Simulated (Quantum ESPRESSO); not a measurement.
# Band extrema and thermoelectric coefficients of Sr2SeO (invented, started as alpha-NaFeO2), part 3 of 7

How do electrons and holes move in Sr2SeO (invented, started as alpha-NaFeO2)? Find the band edges, their curvature and the transport coefficients against doping.

Quantum ESPRESSO 7.5; DFT PBEsol, scalar-relativistic, plane waves, GBRV ultrasoft pseudopotentials.

So far, gap on the ground-state mesh (eV): step 2 (a first look on a coarse mesh) 1.99; step 3 (relaxation) 1.81. The relaxed cell has a = 3.965, c = 19.930 Å (conventional setting).

**4. Ground state**

The self-consistent density of the unstrained cell, on which its band runs build.

Contents of scf.in:

```
 &control
    calculation='scf',
    prefix='x',
    outdir='./tmp',
    pseudo_dir='./pseudo',
    tprnfor=.true.,
    tstress=.true.,
 /
 &system
    ibrav=0,
    nat=4,
    ntyp=3,
    ecutwfc=45.0,
    ecutrho=270.0,
    occupations='fixed',
    nbnd=18,
 /
 &electrons
    conv_thr=1.0d-12,
    mixing_beta=0.7,
    electron_maxstep=100,
 /
ATOMIC_SPECIES
 O      15.9990  O.upf
 Se     78.9710  Se.upf
 Sr     87.6200  Sr.upf
CELL_PARAMETERS angstrom
     1.982431184    1.144557177    6.643391645
    -1.982431184    1.144557177    6.643391645
     0.000000000   -2.289114355    6.643391645
ATOMIC_POSITIONS crystal
 O      0.000000000   0.000000000   0.000000000
 Se     0.500000000   0.500000000   0.500000000
 Sr     0.263458745   0.263458745   0.263458745
 Sr     0.736541255   0.736541255   0.736541255
K_POINTS automatic
 9 9 9 0 0 0
```

Launch:

```sh
OMP_NUM_THREADS=1 mpirun -n 4 pw.x -nk 4 -in scf.in > scf.out
```

The log of the run:

```text
[banner, memory and clock lines left out]
Program PWSCF v.7.5

     Message from routine setup:
     using ibrav=0 with symmetry is DISCOURAGED, use correct ibrav instead

     G-vector sticks info

     bravais-lattice index     =            0
     lattice parameter (alat)  =      13.2786  a.u.
     unit-cell volume          =     610.3421 (a.u.)^3
     number of atoms/cell      =            4
     number of atomic types    =            3
     number of electrons       =        32.00
     number of Kohn-Sham states=           18
     kinetic-energy cutoff     =      45.0000  Ry
     charge density cutoff     =     270.0000  Ry
     scf convergence threshold =      1.0E-12
     mixing beta               =       0.7000
     number of iterations used =            8  plain     mixing
     Exchange-correlation= SLA  PW   PSX  PSC
                           (   1   4  10   8   0   0   0)

     celldm(1)=  13.278563  celldm(2)=   0.000000  celldm(3)=   0.000000
     celldm(4)=   0.000000  celldm(5)=   0.000000  celldm(6)=   0.000000

     crystal axes: (cart. coord. in units of alat)
               a(1) = (   0.282128   0.162887   0.945448 )
               a(2) = (  -0.282128   0.162887   0.945448 )
               a(3) = (   0.000000  -0.325773   0.945448 )

     reciprocal axes: (cart. coord. in units 2 pi/alat)
               b(1) = (  1.772246  1.023207  0.352567 )
               b(2) = ( -1.772246  1.023207  0.352567 )
               b(3) = (  0.000000 -2.046414  0.352567 )

     PseudoPot. # 1 for O  read from file:
     ./pseudo/O.upf
     Pseudo is Ultrasoft + core correction, Zval =  6.0
     Using radial grid of  737 points,  5 beta functions with:
                l(1) =   0
                l(2) =   0
                l(3) =   1
                l(4) =   1
                l(5) =   2
     Q(r) pseudized with  8 coefficients,  rinner =    0.900   0.900   0.900
                                                       0.900   0.900

     PseudoPot. # 2 for Se read from file:
     ./pseudo/Se.upf
     Pseudo is Ultrasoft + core correction, Zval =  6.0
     Using radial grid of  877 points,  6 beta functions with:
                l(1) =   0
                l(2) =   0
                l(3) =   1
                l(4) =   1
                l(5) =   2
                l(6) =   2
     Q(r) pseudized with  8 coefficients,  rinner =    1.300   1.300   1.300
                                                       1.300   1.300

     PseudoPot. # 3 for Sr read from file:
     ./pseudo/Sr.upf
     Pseudo is Ultrasoft + core correction, Zval = 10.0
     Using radial grid of  883 points,  6 beta functions with:
                l(1) =   0
                l(2) =   0
                l(3) =   1
                l(4) =   1
                l(5) =   2
                l(6) =   2
     Q(r) pseudized with  6 coefficients,  rinner =    1.400   1.400   1.400
                                                       1.400   1.400

     atomic species   valence    mass     pseudopotential
     O                 6.00    15.99900     O ( 1.00)
     Se                6.00    78.97100     Se( 1.00)
     Sr               10.00    87.62000     Sr( 1.00)

     12 Sym. Ops., with inversion, found

   Cartesian axes

     site n.     atom                  positions (alat units)
         1        O      tau(   1) = (   0.0000000   0.0000000   0.0000000  )
         2        Se     tau(   2) = (   0.0000000  -0.0000000   1.4181720  )
         3        Sr     tau(   3) = (   0.0000000  -0.0000000   0.7472596  )
         4        Sr     tau(   4) = (   0.0000000  -0.0000000   2.0890843  )

     number of k points=    85
                       cart. coord. in units 2pi/alat
        k(    1) = (   0.0000000   0.0000000   0.0000000), wk =   0.0027435
        k(    2) = (   0.0000000  -0.2273793   0.0391741), wk =   0.0164609
        k(    3) = (   0.0000000  -0.4547586   0.0783481), wk =   0.0164609
        k(    4) = (   0.0000000  -0.6821380   0.1175222), wk =   0.0164609
        k(    5) = (   0.0000000  -0.9095173   0.1566962), wk =   0.0164609
        k(    6) = (  -0.1969163  -0.1136897   0.0783481), wk =   0.0164609
        k(    7) = (  -0.1969163  -0.3410690   0.1175222), wk =   0.0329218
        k(    8) = (  -0.1969163  -0.5684483   0.1566962), wk =   0.0329218
        k(    9) = (  -0.1969163  -0.7958276   0.1958703), wk =   0.0329218
        k(   10) = (  -0.1969163   1.0232069  -0.1175222), wk =   0.0329218
        k(   11) = (  -0.1969163   0.7958276  -0.0783481), wk =   0.0329218
        k(   12) = (  -0.1969163   0.5684483  -0.0391741), wk =   0.0329218
        k(   13) = (  -0.1969163   0.3410690   0.0000000), wk =   0.0164609
        k(   14) = (  -0.3938325  -0.2273793   0.1566962), wk =   0.0164609
        k(   15) = (  -0.3938325  -0.4547586   0.1958703), wk =   0.0329218
        k(   16) = (  -0.3938325  -0.6821380   0.2350444), wk =   0.0329218
[...]
k(   78) = (   0.0000000   1.5916552   0.0783481), wk =   0.0164609
        k(   79) = (   0.0000000   1.3642759   0.1175222), wk =   0.0164609
        k(   80) = (  -0.1969163  -0.1136897   0.4309147), wk =   0.0164609
        k(   81) = (  -0.1969163   1.7053449   0.1175222), wk =   0.0329218
        k(   82) = (  -0.1969163   1.4779656   0.1566962), wk =   0.0329218
        k(   83) = (   1.3784139   0.7958276  -0.1958703), wk =   0.0164609
        k(   84) = (   0.0000000   0.0000000   0.4700887), wk =   0.0054870
        k(   85) = (   0.0000000   1.8190346   0.1566962), wk =   0.0164609

     Dense  grid:    45689 G-vectors     FFT dimensions: (  72,  72,  72)

     Smooth grid:    24773 G-vectors     FFT dimensions: (  60,  60,  60)

     Check: negative core charge=   -0.000001

     Initial potential from superposition of free atoms

     starting charge      31.9384, renormalised to      32.0000

     negative rho (up, down):  1.270E-01 0.000E+00
     Starting wfcs are   34 randomized atomic wfcs

     per-process dynamical memory:    84.1 Mb

     Self-consistent Calculation

     iteration #  1     ecut=    45.00 Ry     beta= 0.70
     Davidson diagonalization with overlap
     ethr =  1.00E-02,  avg # of iterations =  2.0

     negative rho (up, down):  1.286E-01 0.000E+00

     total energy              =    -215.69754388 Ry
     estimated scf accuracy    <       0.91835877 Ry

     iteration #  2     ecut=    45.00 Ry     beta= 0.70
     Davidson diagonalization with overlap
     ethr =  2.87E-03,  avg # of iterations =  5.0

     negative rho (up, down):  1.295E-01 0.000E+00

     total energy              =    -215.30758897 Ry
     estimated scf accuracy    <       4.58373719 Ry

[...]
k =-0.5907-0.5684 0.2742 (  3120 PWs)   bands (ev):

[...]
k =-0.5907 1.2506-0.0392 (  3118 PWs)   bands (ev):

[...]
k =-0.5907 1.0232 0.0000 (  3124 PWs)   bands (ev):

[...]
k =-0.7877-0.4548 0.3134 (  3113 PWs)   bands (ev):

[...]
k =-0.7877 1.3643 0.0000 (  3124 PWs)   bands (ev):

[...]
k = 0.0000 0.0000 0.1175 (  3045 PWs)   bands (ev):

[...]
k = 0.0000-0.2274 0.1567 (  3087 PWs)   bands (ev):

[...]
k = 0.0000-0.4548 0.1959 (  3090 PWs)   bands (ev):

[...]
k = 0.0000-0.6821 0.2350 (  3107 PWs)   bands (ev):

[...]
k = 0.0000 1.1369-0.0783 (  3118 PWs)   bands (ev):

[...]
k = 0.0000 0.9095-0.0392 (  3112 PWs)   bands (ev):

[...]
k = 0.0000 0.6821 0.0000 (  3103 PWs)   bands (ev):

[...]
k = 0.0000 0.4548 0.0392 (  3100 PWs)   bands (ev):

[...]
k =-0.1969-0.1137 0.1959 (  3089 PWs)   bands (ev):

[...]
k =-0.1969-0.3411 0.2350 (  3105 PWs)   bands (ev):

[...]
k =-0.1969-0.5684 0.2742 (  3114 PWs)   bands (ev):

[...]
k =-0.1969 1.2506-0.0392 (  3111 PWs)   bands (ev):

[...]
k =-0.1969 1.0232 0.0000 (  3118 PWs)   bands (ev):

[...]
k =-0.1969 0.7958 0.0392 (  3119 PWs)   bands (ev):

[...]
k =-0.1969 0.5684 0.0783 (  3107 PWs)   bands (ev):

[...]
k =-0.3938-0.2274 0.2742 (  3116 PWs)   bands (ev):

[...]
k =-0.3938-0.4548 0.3134 (  3114 PWs)   bands (ev):

[...]
k =-0.3938 1.3643 0.0000 (  3115 PWs)   bands (ev):

[...]
k =-0.3938 1.1369 0.0392 (  3121 PWs)   bands (ev):

[...]
k =-0.3938 0.9095 0.0783 (  3120 PWs)   bands (ev):

[...]
k =-0.3938 0.6821 0.1175 (  3124 PWs)   bands (ev):

[...]
k =-0.5907-0.3411 0.3526 (  3118 PWs)   bands (ev):

[...]
k =-0.5907 1.4780 0.0392 (  3127 PWs)   bands (ev):

[...]
k =-0.5907 1.2506 0.0783 (  3118 PWs)   bands (ev):

[...]
k =-0.5907 1.0232 0.1175 (  3121 PWs)   bands (ev):

[...]
k =-0.5907 0.7958 0.1567 (  3122 PWs)   bands (ev):

[...]
k = 0.9846 0.5684-0.2742 (  3115 PWs)   bands (ev):

[...]
k = 0.9846 0.3411-0.2350 (  3121 PWs)   bands (ev):

[...]
k = 0.9846 0.1137-0.1959 (  3119 PWs)   bands (ev):

[...]
k = 0.7877 0.4548-0.1959 (  3125 PWs)   bands (ev):

[...]
k = 0.7877 0.2274-0.1567 (  3112 PWs)   bands (ev):

[...]
k = 0.5907 0.3411-0.1175 (  3109 PWs)   bands (ev):

[...]
k = 0.0000 0.0000 0.2350 (  3060 PWs)   bands (ev):

[...]
k = 0.0000-0.2274 0.2742 (  3075 PWs)   bands (ev):

[...]
k = 0.0000-0.4548 0.3134 (  3098 PWs)   bands (ev):

[...]
k = 0.0000 1.3643 0.0000 (  3107 PWs)   bands (ev):

[...]
k = 0.0000 1.1369 0.0392 (  3104 PWs)   bands (ev):

[...]
k = 0.0000 0.9095 0.0783 (  3115 PWs)   bands (ev):

[...]
k =-0.1969-0.1137 0.3134 (  3091 PWs)   bands (ev):

[...]
k =-0.1969-0.3411 0.3526 (  3103 PWs)   bands (ev):

[...]
k =-0.1969 1.4780 0.0392 (  3113 PWs)   bands (ev):

[...]
k =-0.1969 1.2506 0.0783 (  3111 PWs)   bands (ev):

[...]
k =-0.1969 1.0232 0.1175 (  3118 PWs)   bands (ev):

[...]
k =-0.3938-0.2274 0.3917 (  3116 PWs)   bands (ev):

[...]
k =-0.3938 1.5917 0.0783 (  3110 PWs)   bands (ev):

[...]
k =-0.3938 1.3643 0.1175 (  3107 PWs)   bands (ev):

[...]
k =-0.3938 1.1369 0.1567 (  3116 PWs)   bands (ev):

[...]
k = 1.1815 0.6821-0.2350 (  3117 PWs)   bands (ev):

[...]
k = 1.1815 0.4548-0.1959 (  3113 PWs)   bands (ev):

[...]
k = 0.9846 0.5684-0.1567 (  3108 PWs)   bands (ev):

[...]
k = 0.0000 0.0000 0.3526 (  3069 PWs)   bands (ev):

[...]
k = 0.0000-0.2274 0.3917 (  3083 PWs)   bands (ev):

[...]
k = 0.0000 1.5917 0.0783 (  3097 PWs)   bands (ev):

[...]
10.2771  11.3862

          k = 0.0000 1.3643 0.1175 (  3116 PWs)   bands (ev):

[...]
9.8010  11.8017

          k =-0.1969-0.1137 0.4309 (  3092 PWs)   bands (ev):

[...]
10.7652  11.7113

          k =-0.1969 1.7053 0.1175 (  3105 PWs)   bands (ev):

[...]
10.6157  11.4935

          k =-0.1969 1.4780 0.1567 (  3113 PWs)   bands (ev):

   -26.1535 -26.1115  -9.3640  -8.5404  -8.3070  -8.1715  -8.1142  -8.0928
    -7.2715  -3.4123   4.8825   5.3594   5.6338   6.1919   6.4161   6.9586
    10.2666  11.5123

          k = 1.3784 0.7958-0.1959 (  3096 PWs)   bands (ev):

   -26.1653 -26.1141  -9.3365  -8.4854  -8.2112  -8.1924  -8.1163  -8.0570
    -7.2956  -3.4702   4.8667   5.3837   5.6201   6.2798   6.4796   7.2656
    10.3103  11.6829

          k = 0.0000 0.0000 0.4701 (  3095 PWs)   bands (ev):

   -26.1854 -26.1203  -9.3132  -8.3260  -8.1232  -8.1232  -8.0494  -8.0494
    -7.4053  -3.5758   5.0960   5.4739   5.5998   5.5998   7.4380   7.4380
    10.8626  11.7988

          k = 0.0000 1.8190 0.1567 (  3088 PWs)   bands (ev):

   -26.1797 -26.1186  -9.3127  -8.3707  -8.1499  -8.1442  -8.0952  -8.0502
    -7.3534  -3.5448   4.9919   5.3557   5.6061   5.9525   7.1025   7.3906
    10.7739  11.6337

     highest occupied, lowest unoccupied level (ev):     7.6591    9.4738

!    total energy              =    -216.17571897 Ry
     estimated scf accuracy    <          3.5E-13 Ry

     The total energy is the sum of the following terms:
     one-electron contribution =     -36.98438810 Ry
     hartree contribution      =      32.76132969 Ry
     xc contribution           =     -73.16340834 Ry
     ewald contribution        =    -138.78925223 Ry

     convergence has been achieved in  16 iterations

     negative rho (up, down):  1.318E-01 0.000E+00

     Forces acting on atoms (cartesian axes, Ry/au):

     atom    1 type  1   force =     0.00000000   -0.00000000   -0.00000000
     atom    2 type  2   force =    -0.00000000   -0.00000000   -0.00000000
     atom    3 type  3   force =    -0.00000000   -0.00000000   -0.00000143
     atom    4 type  3   force =     0.00000000    0.00000000    0.00000143

     Total force =     0.000002     Total SCF correction =     0.000001
     SCF correction compared to forces is large: reduce conv_thr to get better values

     Computing stress (Cartesian axis) and pressure

     negative rho (up, down):  1.318E-01 0.000E+00
          total   stress  (Ry/bohr**3)                   (kbar)     P=        0.06
   0.00000051  -0.00000000  -0.00000000            0.07       -0.00       -0.00
  -0.00000000   0.00000051   0.00000000           -0.00        0.07        0.00
   0.00000000   0.00000000   0.00000028            0.00        0.00        0.04

     XML data file, charge density, pseudopotentials, collected wavefunctions
```

The job ended after 77 s (4 MPI ranks of Arm Neoverse V2, shared host; peak memory 0.15 GiB).

This step gave:

* pressure: 0.006000 GPa

At this level the gap is 1.81 eV on the k-mesh of the self-consistent run, which can miss the band edges.

[end of part 3 of 7]

[Launcher and loader lines and one remark on files are left out of these logs.]

[Logs are printed without paths, hosts, clocks, repeated set-up lines and the standing remarks that a program may print on its own settings, such as how far it seeks lower states.]

[Hosts, paths, dates, database ids (printed as entryN), source tags and the programs' standing remarks are cut or masked in the printed files.]
